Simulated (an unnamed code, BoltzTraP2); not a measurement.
## Ca2TeSe (invented, CuAu-ordered zincblende type): band edges, effective masses and transport

Wanted: the gap, valleys, effective masses and constant-relaxation-time transport of Ca2TeSe (invented, CuAu-ordered zincblende type).

Main program and level: unnamed code; DFT PBEsol, scalar-relativistic, plane waves, PAW.

Report form: the programs' logs are mostly left out.

## Step 1: The starting structure

Symmetry: P-4m2, No. 115, tetragonal system. The conventional cell has a = 4.964 Å, b = 4.964 Å, c = 7.021 Å, α = 90.00°, β = 90.00°, γ = 90.00°. Se has 4 Ca at 3.04 Å nearest. Te has 4 Ca at 3.04 Å nearest. Nearest to Ca lie 2 Se at 3.04 Å and 2 Te at 3.04 Å. Farther neighbours and most contacts between anions are not listed.

## Step 2: A first look on a coarse mesh

A coarse mesh with broad smearing shows cheaply whether there is a gap and how far the cell is from rest. The later settings follow from it.

File input.yaml:

```yaml
crystal:
  lattice:
    - [4.9643, 0.0, 0.0]
    - [0.0, 4.9643, 0.0]
    - [0.0, 0.0, 7.02058]
  atoms:
    - { symbol: Se, position: [0.0, 0.0, 0.0] }
    - { symbol: Te, position: [0.5, 0.5, 0.5] }
    - { symbol: Ca, position: [0.0, 0.5, 0.25] }
    - { symbol: Ca, position: [0.5, 0.0, 0.75] }
kpoints:
  mp_grid: { grid: [4, 4, 4] }
hamiltonian:
  xc: pbesol
scf:
  occupations: { method: gaussian, width: 0.1 }
output:
  forces: true
  stress: true
  eigenvalues: true
```

On the command line:

```bash
$ dft run input.yaml --threads 2 --pin off --max-ram 5120MiB --backend cpu --events-out ev --progress --plain --runs-dir out
```

Run time: 4.2 s. Hardware: 2 threads of Arm Neoverse V2, shared host; peak memory 0.4 GiB; 8.1 s of CPU time.

A gap read on the k-mesh alone can miss the band edges.

This step gave:

- free energy: -15918.9842 eV
- pressure: -2.588 GPa
- energy per atom: -3979.7461 eV
- volume per atom: 43.25 Å³
- VBM k: 0, -0.5, 0
- CBM k: 0, 0, 0
- gap on the ground-state mesh: 2.694 eV
- direct gap on the ground-state mesh: 2.747 eV

Force by atom:

```
atom  x (eV/Å)  y (eV/Å)  z (eV/Å)   size
 Se1     0.000     0.000     0.000  0.000
 Te2     0.000     0.000     0.000  0.000
 Ca3     0.000     0.000    -0.773  0.773
 Ca4     0.000     0.000     0.773  0.773
```

The cell starts stretched (-2.6 GPa), and the mesh shows a gap of 2.69 eV.

## Step 3: Rough relaxation

The start is far from rest, so a rough relaxation on the coarse mesh comes first.

input.yaml: that of step 2 with these lines changed.

```diff
@@ -20 +20,6 @@
   eigenvalues: true
+relax:
+  adjacent_minimum: "off"
+  f_tol: 0.05
+  max_steps: 80
+  cell: { stress_tol: 0.5 }
```

The job ended after 23 s (2 threads; peak memory 0.44 GiB; 44 s of CPU time).

The steps of the relaxation:

```
step  energy less that of the first step (eV)  largest force component (eV/Å)  pressure (GPa)  volume (Å³)
   1                                   0.0000                          0.7733           -2.59       173.02
   2                                  -0.2783                          0.2222           -1.11       159.62
   3                                  -0.3072                          0.0652           -0.14       154.27
   4                                  -0.3082                          0.0101            0.00       153.59
  5*                                  -0.3074                          0.0101            0.00       153.59
```

Relaxation steps marked * repeat the geometry before them on a plane-wave basis chosen anew for their cell, so energy and pressure can jump there.

The run keeps the 8 symmetry operations that it works with, so distortions that break them were not tested.

```
conventional cell, symmetrised  before  after   change
                         a (Å)   4.964  4.781   -3.7 %
                         b (Å)   4.964  4.781   -3.7 %
                         c (Å)   7.021  6.720   -4.3 %
              volume (Å³/atom)   43.25  38.40  -11.2 %
```

The atoms that moved most (Å, as changes of fractional coordinates times the final cell):

```
atom     dx     dy      dz  length
 Ca4  0.000  0.000   0.152   0.152
 Ca3  0.000  0.000  -0.152   0.152
```

The relaxed structure:

```xyz
4
Lattice="4.7807 0.0000 0.0000 0.0000 4.7807 0.0000 0.0000 0.0000 6.7199" Properties=species:S:1:pos:R:3 pbc="T T T"
Se    0.0000    0.0000    0.0000
Te    2.3904    2.3904    3.3600
Ca    0.0000    2.3904    1.5276
Ca    2.3904    0.0000    5.1923
```

Numbers from this step:

* free energy: -15919.2917 eV
* pressure: -9.02e-5 GPa
* energy per atom: -3979.8229 eV
* volume per atom: 38.40 Å³
* gap on the ground-state mesh: 2.372 eV
* direct gap on the ground-state mesh: 2.484 eV

The relaxation ends with a largest force component of 0.010 eV/Å and a pressure of 0.00 GPa.

## Step 4: Relaxation

Gaps and masses hang on the geometry, which is therefore relaxed at this level first.

File input.yaml:

```yaml
crystal:
  lattice:
    - [4.780721779, 0.0, 0.0]
    - [0.0, 4.780721779, 0.0]
    - [0.0, 0.0, 6.7199060298]
  atoms:
    - { symbol: Se, position: [0.0, 0.0, 0.0] }
    - { symbol: Te, position: [0.5, 0.5, 0.5] }
    - { symbol: Ca, position: [0.0, 0.5, 0.227320393] }
    - { symbol: Ca, position: [0.5, 0.0, 0.772679607] }
kpoints:
  mp_grid: { grid: [6, 6, 4] }
hamiltonian:
  xc: pbesol
scf:
  occupations: { method: gaussian, width: 0.02 }
output:
  forces: true
  stress: true
  eigenvalues: true
  write_density: true
  write_potential: true
  elf: true
  volumetric_format: npy
relax:
  adjacent_minimum: "off"
  f_tol: 0.005
  max_steps: 80
  cell: { stress_tol: 0.05 }
```

Elapsed: 28 s, on 2 threads; peak memory 0.45 GiB.

The steps of the relaxation:

```
step  energy less that of the first step (eV)  largest force component (eV/Å)  pressure (GPa)  volume (Å³)
   1                                   0.0000                          0.0114            0.00       153.59
   2                                   0.0000                          0.0100            0.00       153.57
   3                                   0.0000                          0.0022            0.00       153.57
  4*                                   0.0000                          0.0023            0.00       153.57
```

Relaxation steps marked * repeat the geometry before them on a plane-wave basis chosen anew for their cell, so energy and pressure can jump there.

Forces are held to the 8 operations that the run works with; a distortion that breaks them can't arise in this run.

```
conventional cell, symmetrised  before  after  change
                         a (Å)   4.781  4.783  +0.0 %
                         b (Å)   4.781  4.783  +0.0 %
                         c (Å)   6.720  6.713  -0.1 %
              volume (Å³/atom)   38.40  38.39  -0.0 %
```

The relaxed structure:

```xyz
4
Lattice="4.7829 0.0000 0.0000 0.0000 4.7829 0.0000 0.0000 0.0000 6.7130" Properties=species:S:1:pos:R:3 pbc="T T T"
Se    0.0000    0.0000    0.0000
Te    2.3914    2.3914    3.3565
Ca    0.0000    2.3914    1.5235
Ca    2.3914    0.0000    5.1895
```

Numbers from this step:

```yaml
free_energy: -15919.2933 eV
pressure: -0.001218 GPa
energy_per_atom: -3979.8233 eV
volume_per_atom: 38.39 Å³
gap_on_the_ground_state_mesh: 2.365 eV
direct_gap_on_the_ground_state_mesh: 2.477 eV
```

ELF in the ac plane at fractional y = 0.000, with atoms of Se and Ca within 0.2 Å of it. It is the smooth field of the valence electrons, not physical close to the nuclei.

Ten even steps from '_' (0.01) to '@' (0.85), each cell a mean:
```
--**@@@@++..______::##@@%%++
%%@@@@##::::++**==..==@@@@%%
@@@@%%==::##@@@@@@++..**@@@@
@@%%**..==@@@@@@@@%%::--##%%
##++::__++@@@@@@@@@@::__==**
--::____--%%@@@@@@##..__..::
__________--****++::________
______________..____________
____________________________
____________________________
____________________________
____________________________
....______________________..
++==::..______________..--++
%%##**--..__________::++##%%
@@@@%%**==..______::++##%%@@
@@@@@@%%**::____..==##%%@@@@
++##@@%%##==____..++%%@@%%**
..++%%@@##--____..++%%@@##--
```
Columns run along a (4.8 Å), rows up along c (6.7 Å). Atoms in or near the plane, at fractional coordinates: Se at (0.00, 0.00), Ca at (0.50, 0.77).

Valence density in the ac plane at fractional y = 0.000, with atoms of Se and Ca within 0.2 Å of it. It is the smooth field of the valence electrons, not physical close to the nuclei.

Ten steps, logarithmic in the rise over the least value, from '_' (0 e/Å³) to '@' (34 e/Å³), each cell a mean:
```
%%**--..____________..::==##
++--::......::::........::==
::........--==++==::......::
..______..==****++--..____..
________::==****++--..______
________..--==++==::________
__________..::::..__________
____________________________
____________________________
____________________________
____________________________
____________________________
____________________________
____________________________
____________________________
....____________________....
--::..________________..::--
##++::..______________..--**
@@##--..____________..::++%%
```
Columns run along a (4.8 Å), rows up along c (6.7 Å). Atoms in or near the plane, at fractional coordinates: Se at (0.00, 0.00), Ca at (0.50, 0.77).

Electrostatic potential energy in the ac plane at fractional y = 0.000, with atoms of Se and Ca within 0.2 Å of it. With pseudopotentials it is smooth inside the atoms' cores, unlike the true potential.

Ten even steps from '_' (-40 eV) to '@' (9 eV), each cell a mean:
```
##**++%%@@%%%%%%%%%%%%##++##
++++**%%%%##**++**%%%%%%**++
####%%%%##==..__::**%%%%%%##
@@@@@@%%**::______--##@@@@@@
@@@@@@%%**..______--##@@@@@@
@@@@@@%%##==..__::++%%@@@@@@
@@@@@@@@%%##++++**##%%@@@@@@
@@@@@@@@@@%%%%%%%%%%@@@@@@@@
@@@@@@@@@@@@@@@@@@@@@@@@@@@@
@@@@@@@@@@@@@@@@@@@@@@@@@@@@
@@@@@@@@@@@@@@@@@@@@@@@@@@@@
@@@@@@@@@@@@@@@@@@@@@@@@@@@@
@@@@@@@@@@@@@@@@@@@@@@@@@@@@
@@@@@@@@@@@@@@@@@@@@@@@@@@@@
@@@@@@@@@@@@@@@@@@@@@@@@@@@@
%%%%@@@@@@@@@@@@@@@@@@@@@@%%
++**%%@@@@@@@@@@@@@@@@@@##++
**++**%%@@@@@@@@@@@@@@##++**
%%**++%%@@@@@@@@@@@@@@**++##
```
Columns run along a (4.8 Å; values clipped at the 3rd and 97th percentile), rows up along c (6.7 Å). Atoms in or near the plane, at fractional coordinates: Se at (0.00, 0.00), Ca at (0.50, 0.77).

## Step 5: Tight relaxation

The runs that follow take small differences, which need a base closer to rest than an ordinary relaxation gives.

File input.yaml:

```yaml
crystal:
  lattice:
    - [4.7828628339, 0.0, 0.0]
    - [0.0, 4.7828628339, 0.0]
    - [0.0, 0.0, 6.7130225915]
  atoms:
    - { symbol: Se, position: [0.0, 0.0, 0.0] }
    - { symbol: Te, position: [0.5, 0.5, 0.5] }
    - { symbol: Ca, position: [0.0, 0.5, 0.2269487174] }
    - { symbol: Ca, position: [0.5, 0.0, 0.7730512826] }
kpoints:
  mp_grid: { grid: [6, 6, 4] }
hamiltonian:
  xc: pbesol
scf:
  occupations: { method: fixed }
output:
  forces: true
  stress: true
  eigenvalues: true
relax:
  adjacent_minimum: "off"
  f_tol: 0.001
  max_steps: 60
  cell: { stress_tol: 0.01 }
```

It took 47 s on 2 threads; peak memory 0.46 GiB; 93 s of CPU time.

Relaxation path:

```
step  energy less that of the first step (eV)  largest force component (eV/Å)  pressure (GPa)  volume (Å³)
   1                                   0.0000                          0.0023            0.00       153.57
   2                                   0.0000                          0.0027            0.00       153.56
   3                                  -0.0001                          0.0069            0.00       153.54
   4                                  -0.0001                          0.0073            0.00       153.50
   5                                  -0.0001                          0.0030            0.00       153.48
   6                                  -0.0002                          0.0004            0.00       153.47
  7*                                  -0.0002                          0.0004            0.00       153.47
```

Relaxation steps marked * repeat the geometry before them on a plane-wave basis chosen anew for their cell, so energy and pressure can jump there.

The run keeps the 8 symmetry operations that it works with, so distortions that break them were not tested.

```
conventional cell, symmetrised  before  after  change
                         a (Å)   4.783  4.811  +0.6 %
                         b (Å)   4.783  4.811  +0.6 %
                         c (Å)   6.713  6.632  -1.2 %
              volume (Å³/atom)   38.39  38.37  -0.1 %
```

Final coordinates:

```xyz
4
Lattice="4.8106 0.0000 0.0000 0.0000 4.8106 0.0000 0.0000 0.0000 6.6318" Properties=species:S:1:pos:R:3 pbc="T T T"
Se    0.0000    0.0000    0.0000
Te    2.4053    2.4053    3.3159
Ca    0.0000    2.4053    1.5011
Ca    2.4053    0.0000    5.1308
```

Numbers from this step:

```yaml
free_energy: -15919.2935 eV
pressure: -2.65e-5 GPa
energy_per_atom: -3979.8234 eV
volume_per_atom: 38.37 Å³
gap_on_the_ground_state_mesh: 2.410 eV
direct_gap_on_the_ground_state_mesh: 2.515 eV
```

The cell shrank by 0.1 % in volume.

## Step 6: Band mesh and path

Transport needs the bands over the whole zone. They are solved at fixed density on 12×12×10 points, with empty bands.

File input.yaml:

```yaml
crystal:
  lattice:
    - [4.8106265429, 0.0, 0.0]
    - [0.0, 4.8106265429, 0.0]
    - [0.0, 0.0, 6.6318243935]
  atoms:
    - { symbol: Se, position: [0.0, 0.0, 0.0] }
    - { symbol: Te, position: [0.5, 0.5, 0.5] }
    - { symbol: Ca, position: [0.0, 0.5, 0.2263429751] }
    - { symbol: Ca, position: [0.5, 0.0, 0.7736570249] }
kpoints:
  mp_grid: { grid: [6, 6, 4] }
  band_path:
    path:
      - [[0.0, 0.0, 0.0], [0.0, 0.5, 0.0], [0.5, 0.5, 0.0], [0.0, 0.0, 0.0], [0.0, 0.0, 0.5], [0.0, 0.5, 0.5], [0.5, 0.5, 0.5], [0.0, 0.0, 0.5]]
      - [[0.0, 0.5, 0.0], [0.0, 0.5, 0.5]]
      - [[0.5, 0.5, 0.0], [0.5, 0.5, 0.5]]
    npoints: 8
hamiltonian:
  xc: pbesol
scf:
  occupations: { method: gaussian, width: 0.01 }
  n_extra_bands: 10
output:
  eigenvalues: true
  boltztrap: { nscf_kmesh: [12, 12, 10] }
checkpoint:
  read: start.run
  write: ck
  compress: false
  write_wavefunctions: false
  write_every: 100000
```

Wall time 52 s (2 threads); peak memory 0.68 GiB.

The electronic bands at the labelled points (eV, zero at the Fermi level of the run; v1 is the highest filled band, c1 the lowest empty one):

```
    point     v4     v3     v2     v1    c1    c2    c3    c4
        Γ  -2.01  -1.61  -1.31  -1.31  1.21  1.94  2.94  3.35
  halfway  -1.99  -1.93  -1.65  -1.26  1.73  2.77  3.05  3.11
        X  -2.10  -1.97  -1.91  -1.21  2.50  2.90  3.00  3.29
  halfway  -1.92  -1.76  -1.74  -1.47  1.79  2.21  3.09  3.21
        M  -1.70  -1.61  -1.61  -1.55  1.45  1.76  2.96  2.96
  halfway  -2.34  -1.66  -1.62  -1.56  1.73  2.45  3.11  3.49
        Γ  -2.01  -1.61  -1.31  -1.31  1.21  1.94  2.94  3.35
  halfway  -2.02  -1.96  -1.32  -1.32  1.71  2.30  3.28  3.33
        Z  -2.02  -2.02  -1.33  -1.33  2.32  2.54  3.56  3.56
  halfway  -2.00  -1.76  -1.55  -1.28  2.74  2.85  3.30  3.46
        R  -1.98  -1.55  -1.54  -1.23  2.94  3.03  3.32  3.38
  halfway  -2.30  -1.73  -1.59  -1.57  2.27  2.64  3.11  3.13
        A  -2.14  -2.14  -1.78  -1.67  1.78  2.10  3.01  3.01
  halfway  -2.29  -1.78  -1.62  -1.44  2.63  3.05  3.06  3.12
        Z  -2.02  -2.02  -1.33  -1.33  2.32  2.54  3.56  3.56
jump to X  -2.10  -1.97  -1.91  -1.21  2.50  2.90  3.00  3.29
  halfway  -1.98  -1.77  -1.70  -1.22  2.72  3.03  3.10  3.30
        R  -1.98  -1.55  -1.54  -1.23  2.94  3.03  3.32  3.38
jump to M  -1.70  -1.61  -1.61  -1.55  1.45  1.76  2.96  2.96
  halfway  -1.83  -1.83  -1.74  -1.61  1.61  1.93  2.98  2.98
        A  -2.14  -2.14  -1.78  -1.67  1.78  2.10  3.01  3.01
```

On this path the gap is indirect, 2.41 eV, with the valence top at X and the conduction bottom at Γ. The least direct gap is 2.52 eV.

## Step 7: Effective masses

Central differences along 13 directions give the curvature at each extremum. Two step lengths are used, which the caption names.

input.yaml, the sections that differ from step 6:

```yaml
kpoints:
  mp_grid: { grid: [6, 6, 4] }
output:
  eigenvalues: true
  eigenstates:
    kpoints:
      - [0.0, 0.0, 0.0]
      - [0.00612508, 0.0, 0.0]
      - [0.0, 0.00612508, 0.0]
      - [0.0, 0.0, 0.008443901]
      - [0.004331086, 0.004331086, 0.0]
      - [0.004331086, -0.004331086, 0.0]
      - [0.004331086, 0.0, 0.00597074]
      - [0.004331086, 0.0, -0.00597074]
      [... 204 more points cut here ...]
# crystal, hamiltonian, scf, checkpoint: as in step 6
```

Wall time 56 s (2 threads); peak memory 0.76 GiB.

Numbers from this step:

```yaml
gap: 2.410 eV
least_direct_gap_at_the_extrema: 2.515 eV
```

Principal masses from central differences at 0.008 and 0.03 1/Å; none where several bands meet, where no mass tensor could be fitted or where the gap at the point is too small for a parabola. Band extrema:

```
      band  point    k1    k2  k3  valleys in the zone  degeneracy  E - E_VBM (eV)  direct gap there (eV)  m1 (m_e)  m2 (m_e)  m3 (m_e)  DOS mass of one valley (m_e)  conductivity mass (m_e)  non-parabolicity (1/eV)
conduction      Γ     0     0   0                    1           1            2.41                  2.515      0.32     0.476     0.476                         0.417                    0.409                        -
conduction      M  -0.5  -0.5   0                    1           1           2.654                      3      1.06      1.34      1.34                          1.24                     1.23                        -
   valence      X     0  -0.5   0                    2           1               0                  3.706     0.981      6.13      11.9                          4.16                     2.37                        -
   valence      M  -0.5  -0.5   0                    1           1         -0.3455                      3      1.74      1.74      2.92                          2.07                     2.01                        -
```

Cartesian directions of the cell. Directional masses, by row:

```
      band  point  branch from the edge  offset from the edge (eV)  m along 100 (m_e)  m along 010 (m_e)  m along 001 (m_e)  m along 110 (m_e)  m along 101 (m_e)  m along 011 (m_e)  m along 111 (m_e)
conduction      Γ                     1                          0              0.475              0.475               0.32              0.475              0.383              0.383               0.41
conduction      M                     1                          0               1.34               1.34               1.06               1.35               1.18               1.18               1.23
   valence      X                     1                          0              0.983               6.16               12.1               1.69               1.81               8.15               2.37
   valence      M                     1                          0               1.71               1.71                2.8               1.73                2.2                2.2               2.03
   valence      M                     2                      0.058                  -                  -              0.872                  -               2.17               2.17               3.19
   valence      M                     3                      0.058                2.5                2.5              0.872               4.08               1.33               1.33               1.84
```

Band alignment, in eV, zero at the valence-band maximum:

```
              energy (eV)
conduction Γ         2.41
conduction M         2.65
   valence X         0.00
   valence M        -0.35
   valence M        -0.40
   valence M        -0.40
```

The refined gap is 2.410 eV, within a few meV of the value on the ground-state mesh. Spin–orbit coupling is left out, and with these heavy atoms it can move the edges and change the masses.

[end of part 1 of 3]

[Launcher and loader lines and one remark on files are left out of these logs.]

[Logs are printed without paths, hosts, clocks, repeated set-up lines and the standing remarks that a program may print on its own settings, such as how far it seeks lower states.]

[Hosts, paths, dates, database ids (printed as entryN), source tags and the programs' standing remarks are cut or masked in the printed files.]
